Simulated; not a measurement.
Rows from a G0W0 calculation on Hf2CO2 (MXene monolayer) (G0W0 on PBEsol, plane waves, PAW; 6×6×1 mesh, 109 empty bands, screening to 30 eV), in eV. Spin-orbit coupling is left out.

| row | k | band | start | Σx | Σc at the solution | Vxc |
| --- | --- | --- | --- | --- | --- | --- |
| A | Γ | c1 | -3.146 | -11.740 | -4.086 | -17.146 |
| B | (0.000, -0.500, 0.000) | v2 | -6.895 | -21.228 | 3.262 | -17.939 |
| C | (0.000, -0.500, 0.000) | c1 | -4.476 | -13.043 | -2.926 | -16.982 |
| D | (0.000, -0.500, 0.000) | c2 | -1.849 | -11.289 | -4.598 | -17.199 |
| E | Γ | v1 | -5.361 | -20.010 | 2.329 | -17.897 |
| F | (0.000, -0.500, 0.000) | v1 | -6.521 | -19.807 | 2.708 | -17.250 |

Give the quasiparticle energies and the shift of each level.

The quasiparticle equation reads E = start + Σx + Σc(E) − Vxc.

| row | E (eV) | shift (eV) |
| --- | --- | --- |
| A | -1.826 | +1.320 |
| B | -6.923 | −0.027 |
| C | -3.463 | +1.013 |
| D | -0.537 | +1.312 |
| E | -5.145 | +0.217 |
| F | -6.369 | +0.151 |

Limits: not at the basis limit; coarse mesh for a sheet; no spin-orbit coupling.

Wall times in the study that this comes from, which may hold more runs than are used here (cutoff 420 eV), all on 4 threads of Arm Neoverse V1, shared host:

| run | level | formula | atoms | k-mesh | empty bands | screening cutoff | frequencies | runs | wall time |
| --- | --- | --- | --- | --- | --- | --- | --- | --- | --- |
| cell relaxation | PBEsol-D3(BJ) | MoS2; Hf2CO2; Hf2MoCS2O2 | 3 to 8 | 9×9×1 | – | – | – | 3 | 7.8 s to 1.8 min each |
| SCF and bands | PBEsol | MoS2; Hf2CO2; Hf2MoCS2O2 | 3 to 8 | 6×6×1 to 9×9×1 | – | – | – | 3 | 4.4 to 22 s each |
| G0W0 | PBEsol | MoS2; Hf2CO2; Hf2MoCS2O2 | 3 to 8 | 3×3×1 to 6×6×1 | 92 to 563 | 30 eV to 100 eV | contour deformation | 7 | 15 s to 5.9 min each |
| SCF and bands | HSE06 | MoS2; Hf2CO2; Hf2MoCS2O2 | 3 to 8 | 6×6×1 | – | – | – | 3 | 34 s to 2.9 min each |
| SCF and bands | PBEsol, spin-orbit | MoS2; Hf2CO2; Hf2MoCS2O2 | 3 to 8 | 6×6×1 to 9×9×1 | – | – | – | 3 | 16 s to 2.5 min each |
| SCF | PBEsol | Hf2MoCS2O2 | 8 | 12×12×1 | – | – | – | 1 | 19 s |

[Runs of the session that timed out or met a known fault of the program may be left out.]

[Cells called generated may have been cut or substituted from an entry of the Crystallography Open Database or the Materials Project.]

[Hosts, paths, dates, database ids (printed as entryN), source tags and the programs' standing remarks are cut or masked in the printed files.]
